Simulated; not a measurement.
**k-point convergence of GW for BN (honeycomb monolayer)**

Wanted: mesh convergence of the gap correction in BN (honeycomb monolayer).

Main program and level: unnamed code; G0W0 on PBE, plane waves, PAW.

### 1. The starting structure

The cell holds 2 atoms: 1 B and 1 N. Its edges and angles: a = 2.511 Å, b = 2.511 Å, c = 23.200 Å, α = 90.0°, β = 90.0°, γ = 120.0°. Vacuum lies along c.

The structure was relaxed with PBE. The runs that relaxed it are not among those shown. The default PAW set here is soft_1. Its files were made with PBE. The Coulomb interaction is cut off across the vacuum.

### 2. The 3×3×1 mesh

G0W0 replaces the xc potential by the self-energy, built once from these orbitals. Only a window of levels is corrected, while the sums run over the empty bands that the input names.

input.yaml reads:

```yaml
crystal:
  lattice:
    - [2.5113596671, 0.0, 0.0]
    - [-1.2556798335, 2.1749012698, 0.0]
    - [0.0, 0.0, 23.2]
  atoms:
    - { symbol: B, position: [0.3333333333, 0.6666666667, 0.4999996742] }
    - { symbol: "N", position: [0.6666666667, 0.3333333333, 0.5000003258] }
  periodic: [true, true, false]
kpoints:
  mp_grid: { grid: [3, 3, 1] }
hamiltonian:
  xc: pbe
  pseudopotentials: { kind: paw, paw: { folder: "./paw" } }
scf:
  occupations: { method: fixed }
gw:
  n_empty_bands: 154
  ecut_chi: 66.0
  qp_bands: [v2, c2]
  qp_kpoints: band_edges
  screening: { model: contour_deformation }
```

Launch:

```bash
> dft run input.yaml --threads 3 --pin off --max-ram 92160MiB --backend cuda --events-out ev --progress --plain --runs-dir out --devices 1 --max-vram 13GiB
```

Numbers of over 12 decimals in the logs are rounded to 6 here.

Output:

```text
Warning: the atoms were moved onto the symmetric positions of the space group found under crystal.symmetry.tolerance 1.0e-5 (fractional; no operation is sought that the atoms, as they stand in a round, miss by more than twice it, and no atom is moved by as much as it), and the run uses the moved positions. Before a round's move an operation carried an atom to 1.51e-5 Å from where it should land, the largest such dist [...]
GPUs: using 1 of 1 available (devices: 1).
Engine: dft, x86_64-unknown-linux-gnu
Pseudopotentials: kind: paw
Pseudopotential: B, paw, valence charge 3, recommended cutoff 420 eV (normal), <dir>
Pseudopotential: N, paw, valence charge 5, recommended cutoff 420 eV (normal), <dir>
Functional definition: PBE
  parameter kappa = 0.804
  parameter beta = 0.066725
  exchange = pbe_x(kappa = kappa, mu = beta*pi^2/3)
  correlation = pbe_c(beta = beta)
device memory: the entry about to start is reckoned to put 0.9 GiB on a device that reports 72.5 GiB free (of which the cap on the GPU budget leaves the run 13.0 GiB)
GPU FFT provider: cuFFT
GPU libraries: cuBLAS 13.8.2, cuFFT 12.4.0, cuSOLVER 12.3.4
Crystal: 2 atoms, lattice volume = 126.717 Å³
Basis set: ecut = 420 eV, 2471 PW (Γ)
Bands: 8, of which v1, the nominal top of the filled ones, is band 4 counted from 1 (3 counted from 0)
Symmetry: 12 space group operations
Space group: P-6m2 (ITA 187), of the structure as read, at distance tolerance 5.0e-5 Å
k-points: 3 of 9 (time reversal used)
Non-local potential: B, projectors of the file, l = 0: 2, l = 1: 2, l = 2: 1
Non-local potential: N, projectors of the file, l = 0: 2, l = 1: 2, l = 2: 1
PAW form: soft (Blöchl's): semilocal exchange-correlation on the pseudo side does not see the compensation charge
PAW one-centre angular grid: B, 110 points (default); XC on 64 Gauss nodes
PAW one-centre angular grid: N, 110 points (default); XC on 64 Gauss nodes
Initial density: superposition of atomic densities (neutral atoms: chi_scale 0, normalization atom)
Initial wavefunctions: pseudopotential atomic-orbital guess
GPU buffer pool allocated for 51840 grid points (all kernels)
GPU transforms: local potential and band sums: pruned to the plane-wave sphere, on 18×18×160
Functional: x = pbe(κ = 0.804, μ = 0.219515), c = pbe(β = 0.066725)
SCF iter   1: F=—  HF=-544.219311 eV  |F-HF|=—  |Δ(HF+E_count)|=         —  Δρ=6.36e-2  dr2=5.27e0  ethr=3.10e-3  ⟨swp⟩=6.3  Hψ=198  notcnv=0  defer=6
preconditioner: auto → none  [insulator: Δε(μ)=6.509 eV  Ē_g=18.997 eV  n_scr=12 (ndim 8)  ℏωp=9.3 eV  f_vac=0.793  ε∞_Penn≈1.2]
SCF iter   2: F=—  HF=-542.507024 eV  |F-HF|=—  |Δ(HF+E_count)|=    1.71e0  Δρ=2.98e-2  dr2=6.09e-1  ethr=3.10e-3  ⟨swp⟩=3.7  Hψ=90  notcnv=0  defer=4
SCF iter   3: F=—  HF=-542.342422 eV  |F-HF|=—  |Δ(HF+E_count)|=   1.65e-1  Δρ=9.84e-3  dr2=6.49e-2  ethr=3.10e-3  ⟨swp⟩=2.7  Hψ=60  notcnv=0  defer=4
SCF iter   4: F=—  HF=-542.332728 eV  |F-HF|=—  |Δ(HF+E_count)|=   9.69e-3  Δρ=2.67e-3  dr2=3.41e-3  ethr=8.11e-4  ⟨swp⟩=3.7  Hψ=50  notcnv=0  defer=6
SCF iter   5: F=—  HF=-542.333231 eV  |F-HF|=—  |Δ(HF+E_count)|=   5.03e-4  Δρ=2.68e-4  dr2=9.21e-5  ethr=4.26e-5  ⟨swp⟩=3.3  Hψ=43  notcnv=0  defer=6
SCF iter   6: F=—  HF=-542.333226 eV  |F-HF|=—  |Δ(HF+E_count)|=   5.39e-6  Δρ=4.29e-5  dr2=1.62e-6  ethr=1.15e-6  ⟨swp⟩=2.7  Hψ=48  notcnv=0  defer=6
SCF iter   7: F=-542.333227 eV  HF=-542.333227 eV  |F-HF|=7.67e-8  |Δ(HF+E_count)|=   9.82e-7  Δρ=1.13e-5  dr2=9.69e-8  ethr=1.25e-9  ⟨swp⟩=11.7  Hψ=249  notcnv=0
SCF 1 converged in 7 iterations: F = -542.333227 eV  dr2 = 9.69e-8
[...]
device memory: the entry about to start is reckoned to put 1.4 GiB on a device that reports 75.5 GiB free (of which the cap on the GPU budget leaves the run 13.0 GiB)
NSCF: frozen V_eff on 3 k-points
[...]
device memory: the entry about to start is reckoned to put 4.1 GiB on a device that reports 75.7 GiB free (of which the cap on the GPU budget leaves the run 13.0 GiB)
NSCF: frozen V_eff on 3 k-points
G₀W₀ screening: q 1/3
[... further progress lines ...]
device memory: the entry about to start is reckoned to put 0.3 GiB on a device that reports 74.7 GiB free (of which the cap on the GPU budget leaves the run 13.0 GiB)
NSCF: frozen V_eff on 1 k-points
SCF converged after 7 iterations
Free energy (F): -542.333227 eV
Harris-Foulkes:  -542.333227 eV  (|F-HF|=7.67e-8)
Internal energy: -542.333227 eV  (E = F + TS)
E sigma→0 (E₀):  -542.333227 eV
Fermi energy:    -5.772692 eV
--- Per-component energies (eV) ---
  E_band       = -103.072225
  E_kinetic    = 181.288167
  E_local      = -5807.163229  (includes V_loc(G=0)·N_el)
  E_nonlocal   = 42.827896
  E_hartree    = 2808.436024
  E_xc         = -91.744538
  E_vxc        = -113.118187  (∫ρ·V_xc dr)
  E_paw        = -207.040370  (= ΣΔE_a)
  E_vpaw       = -23.787481  (= ΣTr[D̂ρ^β])
  E_aug_tail   = 0.000921  (compensation charges beyond the density's cutoff)
  E_ewald      = 2531.061902
  E_smearing   = -0.000000  (= −TS)
  E_closure    = 0.000000  (closes the sum)
  Σ components = -542.333227   (vs F -542.333227, Δ=0.00e0)
--- Band table (eV) ---
  k-point 0: bands = ["-23.3990", "-11.0024", "-7.1205", "-7.1205", "-1.1267 (-1.1269°)", "-0.2300 (-0.2444°)", "0.4814", "0.7703"]
  k-point 1: bands = ["-21.4668", "-12.6419", "-9.3545", "-8.3596", "1.2165", "2.2167 (2.2166°)", "3.4700", "3.9186"]
  k-point 2: bands = ["-19.7567", "-13.6498", "-12.9436", "-5.7727", "-1.1556", "6.5189", "7.4951", "8.7596"]
  ° read free of the cell's end (the report's vacuum.weakly_bound_levels)
--- G₀W₀: contour deformation, 5 samples at zero and on the imaginary axis and 1 off it, 9 q-points, 154 empty bands' worth ---
  eigenvalues of the whole cell's RPA ε∞ on this k-mesh (on a slab, of 1 + 4πα/V) = 1.0832, 1.6381, 1.6381; static W/v taken at q = 0 is 0.720023
  gw.qp_kpoints: band_edges: 3 of 3 stored k-points solved, in 1 pass; an edge of the gap read off the rows below is read off those points alone
    ik  band        ε_KS         Σx   Σc(E_QP)       V_xc       Z   E_QP_lin       E_QP  E_QP is
     0     3     -7.1205   -23.9404     3.8670   -19.1592  0.7718    -8.0521    -8.0346  root
     0     4     -7.1205   -23.9404     3.8670   -19.1592  0.7718    -8.0521    -8.0346  root
     0     5     -1.1267    -1.5401    -1.8398    -3.8321  0.8894    -0.6721    -0.6745  root
     0     6     -0.2300    -0.5875    -0.9524    -1.7880  0.9305     0.0185     0.0180  root
     1     3     -9.3545   -23.5729     4.2776   -18.2315  0.7577   -10.4454   -10.4183  root
     1     4     -8.3596   -18.8492     3.0895   -14.5917  0.7604    -9.5619    -9.5276  root
     1     5      1.2165    -7.0302    -3.9576   -12.5990  0.7905     2.8900     2.8276  root
     1     6      2.2167    -2.1099    -2.2891    -5.0594  0.8686     2.8835     2.8770  root
     2     3    -12.9436   -23.8177     5.1535   -17.2834  0.7246   -14.3804   -14.3244  root
     2     4     -5.7727   -20.8691     2.8462   -17.1603  0.7732    -6.6497    -6.6352  root
     2     5     -1.1556    -5.7522    -4.2401   -11.4287  0.7945     0.3251     0.2808  root
     2     6      6.5189    -2.4798    -3.4769    -6.7950  0.8228     7.3710     7.3572  root
```

Wall time 15 s (1 × NVIDIA H100 80GB HBM3 (shared by 6 runs) with 3 threads of AMD EPYC 7R13 (Zen 3), shared host); peak memory 1 GiB.

The column dr2 measures how far the density is from self-consistency, as an energy; F and HF (Harris–Foulkes) agree once it is small.

This step gave:

- bands summed: 158
- plane waves in the screening matrix: 169
- q-points in the mesh: 9
- G0W0 gap on the mesh: 5.961 eV
- k of the valence top: 0.3333, 0.3333, 0
- k of the conduction bottom: 0, 0, 0
- starting gap on the mesh: 4.617 eV
- Z at the valence top: 0.7732
- Z at the conduction bottom: 0.8894
- least direct G0W0 gap on the computed points: 6.916 eV

The gap on the mesh goes from 4.62 eV to 5.96 eV, a correction of +1.34 eV, though a band edge has moved to another state.

### 3. The 6×6×1 mesh

Only the mesh changes. It samples the long-range screening, which converges on its own terms.

Edit input.yaml of step 2 so:

```diff
@@ -10,3 +10,3 @@
 kpoints:
-  mp_grid: { grid: [3, 3, 1] }
+  mp_grid: { grid: [6, 6, 1] }
 hamiltonian:
```

Output:

```text
[...]
GPUs: using 1 of 1 available (devices: 1).
[...]
GPU FFT provider: cuFFT
GPU libraries: cuBLAS 13.8.2, cuFFT 12.4.0, cuSOLVER 12.3.4
Crystal: 2 atoms, lattice volume = 126.717 Å³
Basis set: ecut = 420 eV, 2471 PW (Γ)
Bands: 8, of which v1, the nominal top of the filled ones, is band 4 counted from 1 (3 counted from 0)
Symmetry: 12 space group operations
[...]
k-points: 7 of 36 (time reversal used)
[...]
GPU buffer pool allocated for 51840 grid points (all kernels)
[...]
SCF iter   1: F=—  HF=-544.276581 eV  |F-HF|=—  |Δ(HF+E_count)|=         —  Δρ=6.29e-2  dr2=5.18e0  ethr=3.10e-3  ⟨swp⟩=6.7  Hψ=468  notcnv=0  defer=14
[...]
SCF iter   8: F=-542.434036 eV  HF=-542.434036 eV  |F-HF|=4.04e-9  |Δ(HF+E_count)|=   7.10e-8  Δρ=2.28e-6  dr2=5.13e-9  ethr=1.25e-9  ⟨swp⟩=10.4  Hψ=514  notcnv=0
SCF 1 converged in 8 iterations: F = -542.434036 eV  dr2 = 5.13e-9
[...]
0     3     -7.1672   -23.6071     3.3992   -19.1581  0.7992    -8.2321    -8.2169  root
     0     4     -7.1672   -23.6071     3.3992   -19.1581  0.7992    -8.2321    -8.2169  root
     0     5     -1.1232    -1.4719    -1.7372    -3.8371  0.9033    -0.4917    -0.4951  root
     0     6     -0.2275    -0.5884    -0.8836    -1.7889  0.9402     0.0899     0.0893  root
     1     3     -9.1297   -23.5302     3.8323   -18.4412  0.7815   -10.4150   -10.3863  root
     1     4     -8.0473   -23.4146     3.5700   -18.7183  0.7925    -9.1928    -9.1735  root
     1     5     -0.2338    -1.4453    -1.7570    -3.8481  0.9012     0.4158     0.4120  root
     1     6      0.6072    -0.7916    -0.9798    -2.1584  0.9336     0.9952     0.9941  root
[...]
6     3    -12.9717   -23.9015     5.0671   -17.2967  0.7320   -14.5800   -14.5095  root
     6     4     -5.8184   -20.6114     2.4519   -17.1762  0.7942    -6.8147    -6.8017  root
     6     5     -1.1546    -6.0530    -3.8161   -11.4614  0.8159     0.4749     0.4377  root
     6     6      6.5330    -2.4724    -3.2409    -6.7903  0.8760     7.5203     7.6100  root
[key lines of the parts left out:]
SCF converged after 8 iterations
Free energy (F): -542.434036 eV
Fermi energy:    -5.818395 eV
```

The job ended after 19 s (1 × NVIDIA H100 80GB HBM3 (shared by 6 runs) with 3 threads; peak memory 1.1 GiB; 5.8 s of CPU time).

Numbers from this step:

| Item | Value |
| --- | --- |
| bands summed | 158 |
| plane waves in the screening matrix | 169 |
| q-points in the mesh | 36 |
| G0W0 gap on the mesh | 6.307 eV |
| k of the valence top | 0.3333, 0.3333, 0 |
| k of the conduction bottom | 0, 0, 0 |
| starting gap on the mesh | 4.664 eV |
| Z at the valence top | 0.7942 |
| Z at the conduction bottom | 0.9033 |
| least direct G0W0 gap on the computed points | 7.239 eV |

Against the run with 3×3×1 mesh, 154 empty bands, screening to 66 eV, the gap moves by +0.35 eV, while the start moved by +0.05 eV.

### 4. The 12×12×1 mesh

Edit input.yaml of step 3 so:

```diff
@@ -10,3 +10,3 @@
 kpoints:
-  mp_grid: { grid: [6, 6, 1] }
+  mp_grid: { grid: [12, 12, 1] }
 hamiltonian:
```

Output:

```text
[...]
GPUs: using 1 of 1 available (devices: 1).
[...]
GPU FFT provider: cuFFT
GPU libraries: cuBLAS 13.8.2, cuFFT 12.4.0, cuSOLVER 12.3.4
Crystal: 2 atoms, lattice volume = 126.717 Å³
Basis set: ecut = 420 eV, 2471 PW (Γ)
Bands: 8, of which v1, the nominal top of the filled ones, is band 4 counted from 1 (3 counted from 0)
Symmetry: 12 space group operations
[...]
1     6     -0.0161    -0.6225    -0.8984    -1.8531  0.9395     0.3168     0.3161  root
[...]
18     3    -12.9717   -23.9059     5.0629   -17.2967  0.7318   -14.5876   -14.5180  root
    18     4     -5.8180   -20.5681     2.4190   -17.1766  0.7960    -6.8026    -6.7905  root
    18     5     -1.1544    -6.0958    -3.7767   -11.4613  0.8176     0.4698     0.4343  root
    18     6      6.5336    -2.4722    -3.2511    -6.7900  0.9275     7.6496     7.6003  root
[key lines of the parts left out:]
SCF converged after 7 iterations
Free energy (F): -542.434268 eV
Fermi energy:    -5.818036 eV
```

It took 30 s on 1 × NVIDIA H100 80GB HBM3 (shared by 6 runs) with 3 threads; peak memory 1.2 GiB; 20 s of CPU time.

This step gave:

- bands summed: 158
- plane waves in the screening matrix: 169
- G0W0 gap on the mesh: 6.308 eV
- k of the valence top: 0.3333, 0.3333, 0
- k of the conduction bottom: 0, 0, 0
- starting gap on the mesh: 4.664 eV
- least direct G0W0 gap on the computed points: 7.225 eV

Against the run with 6×6×1 mesh, 154 empty bands, screening to 66 eV, the gap moves by +0.002 eV.

### 5. The 18×18×1 mesh

Edit input.yaml of step 4 so:

```diff
@@ -10,3 +10,3 @@
 kpoints:
-  mp_grid: { grid: [12, 12, 1] }
+  mp_grid: { grid: [18, 18, 1] }
 hamiltonian:
```

Output:

```text
[...]
GPUs: using 1 of 1 available (devices: 1).
[...]
GPU FFT provider: cuFFT
GPU libraries: cuBLAS 13.8.2, cuFFT 12.4.0, cuSOLVER 12.3.4
Crystal: 2 atoms, lattice volume = 126.717 Å³
Basis set: ecut = 420 eV, 2471 PW (Γ)
Bands: 8, of which v1, the nominal top of the filled ones, is band 4 counted from 1 (3 counted from 0)
Symmetry: 12 space group operations
[...]
1     6     -0.1336    -0.6025    -0.8877    -1.8159  0.9402     0.1925     0.1919  root
[...]
36     3    -12.9720   -23.9063     5.0590   -17.2967  0.7312   -14.5890   -14.5226  root
    36     4     -5.8182   -20.5633     2.4157   -17.1766  0.7961    -6.8013    -6.7892  root
    36     5     -1.1546    -6.1003    -3.7740   -11.4613  0.8178     0.4676     0.4324  root
    36     6      6.5334    -2.4724    -3.2564    -6.7901  0.8896     7.5934     7.5947  root
[key lines of the parts left out:]
SCF converged after 7 iterations
Free energy (F): -542.434244 eV
Fermi energy:    -5.818246 eV
```

Elapsed: 58 s, on 1 × NVIDIA H100 80GB HBM3 (shared by 6 runs) with 3 threads; peak memory 1.5 GiB.

This step gave:

```
bands summed                                 : 158
plane waves in the screening matrix          : 169
G0W0 gap on the mesh                         : 6.308 eV
k of the valence top                         : 0.3333, 0.3333, 0
k of the conduction bottom                   : 0, 0, 0
starting gap on the mesh                     : 4.664 eV
least direct G0W0 gap on the computed points : 7.222 eV
```

Against the run with 12×12×1 mesh, 154 empty bands, screening to 66 eV, the gap moves by −0.0001 eV.

### 6. The meshes together

Times are wall times on 1 × NVIDIA H100 80GB HBM3 (shared by 6 runs) with 3 threads of AMD EPYC 7R13 (Zen 3), shared host, good to a factor of about two.

| mesh | points | irreducible | start (eV) | G0W0 (eV) | shift (eV) | mean of 1 + 4πα/V (set by the cell height) | time |
| --- | --- | --- | --- | --- | --- | --- | --- |
| 3×3×1 | 9 | 3 | 4.617 | 5.961 | +1.344 | 1.45 | 15 s |
| 6×6×1 | 36 | 7 | 4.664 | 6.307 | +1.643 | 1.37 | 19 s |
| 12×12×1 | 144 | 19 | 4.664 | 6.308 | +1.645 | 1.38 | 30 s |
| 18×18×1 | 324 | 37 | 4.664 | 6.308 | +1.644 | 1.38 | 58 s |

### 7. Outcome

```json
{
  "3×3×1": "5.961 eV (shift +1.344)",
  "6×6×1": "6.307 eV (shift +1.643)",
  "12×12×1": "6.308 eV (shift +1.645)",
  "18×18×1": "6.308 eV (shift +1.644)",
  "settings": "PBE start, 154 empty bands, 66 eV"
}
```

**Reading.** The shift is +1.34 eV on 3×3×1 and +1.64 eV on 18×18×1; the last step moves it by −0.0001 eV. The mean of 1 + 4πα/V (set by the cell height) ranges from 1.37 to 1.45 and ends at 1.38. On 18×18×1 the states that bound the G0W0 gap lie 4.695 eV apart in the start, so part of the shift is a change of edge. From 9 to 324 points the time grows 3.8-fold. Bands and cutoff are modest here, so the values stand off the basis limit.

[Paths, hosts, dates, memory and timing lines, banners, echoed tables and standing remarks are left out of the program output.]

[Logs are printed without paths, hosts, clocks, repeated set-up lines and the standing remarks that a program may print on its own settings, such as how far it seeks lower states.]

[Runs of the session that timed out or met a known fault of the program may be left out.]

[Cells called generated may have been cut or substituted from an entry of the Crystallography Open Database or the Materials Project.]

[Hosts, paths, dates, database ids (printed as entryN), source tags and the programs' standing remarks are cut or masked in the printed files.]
